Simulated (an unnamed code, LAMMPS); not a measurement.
# Liquid furan at 340 K (162 atoms): cheaper and dearer calculations compared, part 2 of 2

Aim: see how far forces, energy, pressure and gap of liquid furan at 340 K (162 atoms) move when the settings change, and what each change costs. A setting counts as converged where the r.m.s. difference of forces stays under 1 % of the r.m.s. force.

unnamed code; Kohn-Sham DFT, PBE+D4, PAW (set soft_2), plane waves.

The cell: 72 C, 18 O and 72 H. The network of contacts between molecules at the start is that of the classical potential that made the cell. The density was typed from a rule of thumb and may lie off the real one at this temperature. Only the Γ point is sampled, in a cell whose shortest periodic width is 13 Å.

So far, gap on the k-mesh (eV): step 10 (what the reference run shows) 3.70.

**11. Distances and neighbours**

These statistics describe the geometry on which the runs were made.

Density 0.94 g/cm³, 13.36 Å³ an atom.

Pair distribution functions g(r), in bins of 0.2 Å:

| r (Å) | total | C-C | C-H | C-O | H-H | H-O | O-O |
| --- | --- | --- | --- | --- | --- | --- | --- |
| 1.00 | 3.17 | 0.00 | 8.00 | 0.00 | 0.00 | 0.00 | 0.00 |
| 1.20 | 0.92 | 0.00 | 2.21 | 0.41 | 0.00 | 0.00 | 0.00 |
| 1.40 | 3.07 | 9.34 | 0.00 | 12.40 | 0.00 | 0.00 | 0.00 |
| 1.60 | 0.00 | 0.00 | 0.00 | 0.00 | 0.00 | 0.00 | 0.00 |
| 1.80 | 0.00 | 0.00 | 0.00 | 0.00 | 0.00 | 0.00 | 0.00 |
| 2.00 | 0.42 | 0.00 | 0.00 | 0.00 | 0.00 | 4.26 | 0.00 |
| 2.20 | 2.61 | 3.62 | 3.25 | 4.48 | 0.14 | 1.43 | 0.00 |
| 2.40 | 0.28 | 0.06 | 0.39 | 0.25 | 0.28 | 0.36 | 0.00 |
| 2.60 | 0.38 | 0.00 | 0.07 | 0.00 | 1.45 | 0.69 | 0.00 |
| 2.80 | 0.59 | 0.00 | 0.23 | 0.08 | 2.10 | 0.76 | 0.00 |
| 3.00 | 0.59 | 0.00 | 0.64 | 0.00 | 1.19 | 1.05 | 0.00 |
| 3.20 | 1.14 | 0.00 | 1.88 | 0.33 | 0.89 | 1.96 | 0.00 |
| 3.40 | 1.02 | 0.29 | 1.41 | 0.64 | 0.83 | 1.70 | 0.44 |
| 3.60 | 0.87 | 0.48 | 1.12 | 0.67 | 0.98 | 0.66 | 0.42 |
| 3.80 | 0.93 | 0.81 | 1.09 | 0.77 | 0.97 | 0.69 | 0.37 |
| 4.00 | 0.89 | 1.10 | 0.86 | 0.58 | 0.89 | 0.86 | 0.64 |
| 4.20 | 1.07 | 1.26 | 0.90 | 1.05 | 1.33 | 0.90 | 0.59 |
| 4.40 | 1.12 | 1.27 | 0.93 | 1.16 | 1.44 | 0.93 | 1.07 |
| 4.60 | 1.00 | 1.02 | 1.10 | 1.15 | 0.77 | 0.81 | 1.01 |
| 4.80 | 1.05 | 1.23 | 0.99 | 1.27 | 0.95 | 0.86 | 1.14 |
| 5.00 | 1.05 | 1.13 | 0.98 | 1.17 | 0.99 | 1.19 | 1.08 |
| 5.20 | 1.05 | 1.26 | 1.00 | 1.21 | 0.88 | 0.86 | 2.19 |
| 5.40 | 1.06 | 1.32 | 1.00 | 1.07 | 0.94 | 0.98 | 1.45 |
| 5.60 | 1.12 | 1.36 | 0.98 | 1.25 | 1.10 | 1.06 | 1.55 |
| 5.80 | 1.04 | 1.08 | 0.94 | 1.45 | 1.08 | 0.89 | 1.59 |
| 6.00 | 0.99 | 0.98 | 1.03 | 1.00 | 1.02 | 0.77 | 1.17 |
| 6.20 | 1.02 | 1.08 | 0.92 | 1.24 | 0.97 | 1.16 | 1.39 |
| 6.40 | 1.03 | 1.08 | 1.09 | 0.97 | 0.89 | 1.07 | 0.39 |

Bonds by pair of elements; cutoffs follow the first minimum of g(r), held within bounds set by covalent radii, and pairs that aren't listed don't count as bonded:

| pair A-B | cutoff (Å) | bonds | mean length (Å) | spread (Å) | shortest (Å) | B about A | A about B |
| --- | --- | --- | --- | --- | --- | --- | --- |
| C-C | 1.82 | 54 | 1.39 | 0.03 | 1.33 | 1.5 | 1.5 |
| C-H | 1.34 | 72 | 1.08 | 0.028 | 1.03 | 1 | 1 |
| C-O | 1.73 | 36 | 1.37 | 0.025 | 1.30 | 0.5 | 2 |

How many atoms have how many bonded neighbours:

| element | mean | 1 | 2 | 3 |
| --- | --- | --- | --- | --- |
| C | 3 | 0 | 0 | 72 |
| H | 1 | 72 | 0 | 0 |
| O | 2 | 0 | 18 | 0 |

Bond angles, per cent of each kind in bins of 5°:

| angle (°) | C-C-H | H-C-O | C-C-O | C-C-C | C-O-C |
| --- | --- | --- | --- | --- | --- |
| 100–105 | 0.0 | 0.0 | 0.0 | 36.1 | 38.9 |
| 105–110 | 0.0 | 2.8 | 41.7 | 58.3 | 61.1 |
| 110–115 | 0.0 | 41.7 | 55.6 | 5.6 | 0.0 |
| 115–120 | 4.6 | 41.7 | 2.8 | 0.0 | 0.0 |
| 120–125 | 21.3 | 13.9 | 0.0 | 0.0 | 0.0 |
| 125–130 | 30.6 | 0.0 | 0.0 | 0.0 | 0.0 |
| 130–135 | 34.3 | 0.0 | 0.0 | 0.0 | 0.0 |
| 135–140 | 7.4 | 0.0 | 0.0 | 0.0 | 0.0 |
| 140–145 | 1.8 | 0.0 | 0.0 | 0.0 | 0.0 |

Bond angles (no mean is given where the spread exceeds 20°):

| angle | count | mean (°) | spread (°) |
| --- | --- | --- | --- |
| C-C-H | 108 | 129 | 5.1 |
| H-C-O | 36 | 116 | 3.1 |
| C-C-O | 36 | 110 | 2.3 |
| C-C-C | 36 | 106 | 2.5 |
| C-O-C | 18 | 106 | 1.9 |

Rings of the network by King's shortest-path rule, up to 12 atoms, one path for each pair of neighbours; H, halogens, alkali and alkaline-earth atoms are left out, and the last column divides by all other atoms, bonded or not:

| ring size (atoms) | rings | per network atom |
| --- | --- | --- |
| 5 | 18 | 0.2 |

Counting bonds as in the table, all C atoms have 3, all H atoms have 1 and all O atoms have 2 bonded neighbours. The C-C-H angle averages 129° with a spread of 5°. All rings counted have 5 atoms.

Local excerpt of 8 atoms (numbers count through the whole input) about C92, which bears the longest force; x, y, z are measured from there.

| atom | x | y | z | distance (Å) | bonds | Löwdin charge (e) | Fx | Fy | Fz (eV/Å) |
| --- | --- | --- | --- | --- | --- | --- | --- | --- | --- |
| C92 | 0.00 | 0.00 | 0.00 | 0.00 | 3 | -0.18 | -3.25 | -0.08 | 2.13 |
| H97 | -0.29 | 0.17 | 1.06 | 1.11 | 1 | 0.20 | 0.53 | 0.08 | -0.69 |
| C91 | 1.20 | 0.02 | -0.64 | 1.36 | 3 | -0.19 | 3.15 | 0.82 | 0.19 |
| C93 | -0.94 | -0.38 | -0.92 | 1.37 | 3 | 0.03 | -0.21 | -0.46 | -0.49 |
| C95 | 0.99 | -0.41 | -1.89 | 2.17 | 3 | 0.03 | 0.59 | 0.57 | -1.89 |
| H96 | 2.15 | 0.46 | -0.28 | 2.22 | 1 | 0.21 | -0.47 | -0.60 | -0.14 |
| O94 | -0.33 | -0.61 | -2.14 | 2.24 | 2 | -0.18 | -0.55 | -0.45 | 0.96 |
| H98 | -2.00 | -0.63 | -0.87 | 2.27 | 1 | 0.22 | 0.06 | 0.20 | 0.04 |

The column of bonds counts only the pairs C-C within 1.82 Å, C-H within 1.34 Å, C-O within 1.73 Å; other neighbours, such as metal atoms beside each other in a compound, aren't counted, and periodic images can show an atom twice.

**12. Summary of results**

```json
{
 "free energy per atom": "-181.4964 eV/atom",
 "pressure": "0.3723 GPa",
 "r.m.s. force component": "0.9583 eV/Å",
 "gap (highest filled to lowest empty level)": "3.703 eV",
 "wall time of the 6 DFT runs": "3.4 min"
}
```

**Reading.** No finished run tests a higher cutoff or a denser k-mesh on its own, so convergence there is open. Of the numerical variants, support functions low (0.50 %) stays within 1 % of the reference. Among the changes of functional, dispersion, potentials or spin set against this reference, functional BLYP+D4 moves the forces most, by 167 meV/Å r.m.s. (17 %). At 162 atoms the run with support functions low takes roughly 4.4 times the time of plane waves (whose run also made extra analyses, so the like-for-like ratio is larger), in 12 SCF cycles against 11. Differences between support functions and plane waves include what basis error the plane-wave run still has.

Between filled and empty levels lie 3.70 eV (at Γ alone); a semilocal functional tends to put such gaps too low. In a disordered cell it changes from sample to sample and from frame to frame. Counting bonds as in the table, all C atoms have 3, all H atoms have 1 and all O atoms have 2 bonded neighbours.

Caveats: The force components of 0.96 eV/Å r.m.s. hold both thermal displacement and the mismatch between the potential that made the cell and DFT, above all in bond lengths inside molecules. The pressure of a single frame lacks the kinetic term. Charged cells carry a uniform neutralising background, with no correction for images.

Wall times in the study that this comes from, which may hold more runs than are used here (H4C4O, 162 atoms), on shared hosts:

| program | run | level | charge | k-mesh | cutoff | hardware | wall time |
| --- | --- | --- | --- | --- | --- | --- | --- |
| unnamed code | SCF and DOS | PBE+D4 | 0 | 1×1×1 | 420 eV | 8 threads of Arm Neoverse V2 | 17 s |
| unnamed code | SCF and DOS | PBEsol+D4 | 0 | 1×1×1 | 420 eV | 8 threads of Arm Neoverse V2 | 16 s |
| unnamed code | SCF and DOS | BLYP+D4 | 0 | 1×1×1 | 420 eV | 8 threads of Arm Neoverse V2 | 18 s |
| unnamed code | SCF and DOS | PBE+D4, low-accuracy support functions | 0 | 1×1×1 | 420 eV | 8 threads of Arm Neoverse V2 | 75 s |
| unnamed code | SCF and DOS | PBE+D4 | 0 | 1×1×1 | 930 eV | 8 threads of Arm Neoverse V2 | 58 s |
| unnamed code | SCF and DOS | PBE+D4 | +1 | 1×1×1 | 420 eV | 8 threads of Arm Neoverse V2 | 20 s |

[Logs are printed without paths, hosts, clocks, repeated set-up lines and the standing remarks that a program may print on its own settings, such as how far it seeks lower states.]

[Hosts, paths, dates, database ids (printed as entryN), source tags and the programs' standing remarks are cut or masked in the printed files.]
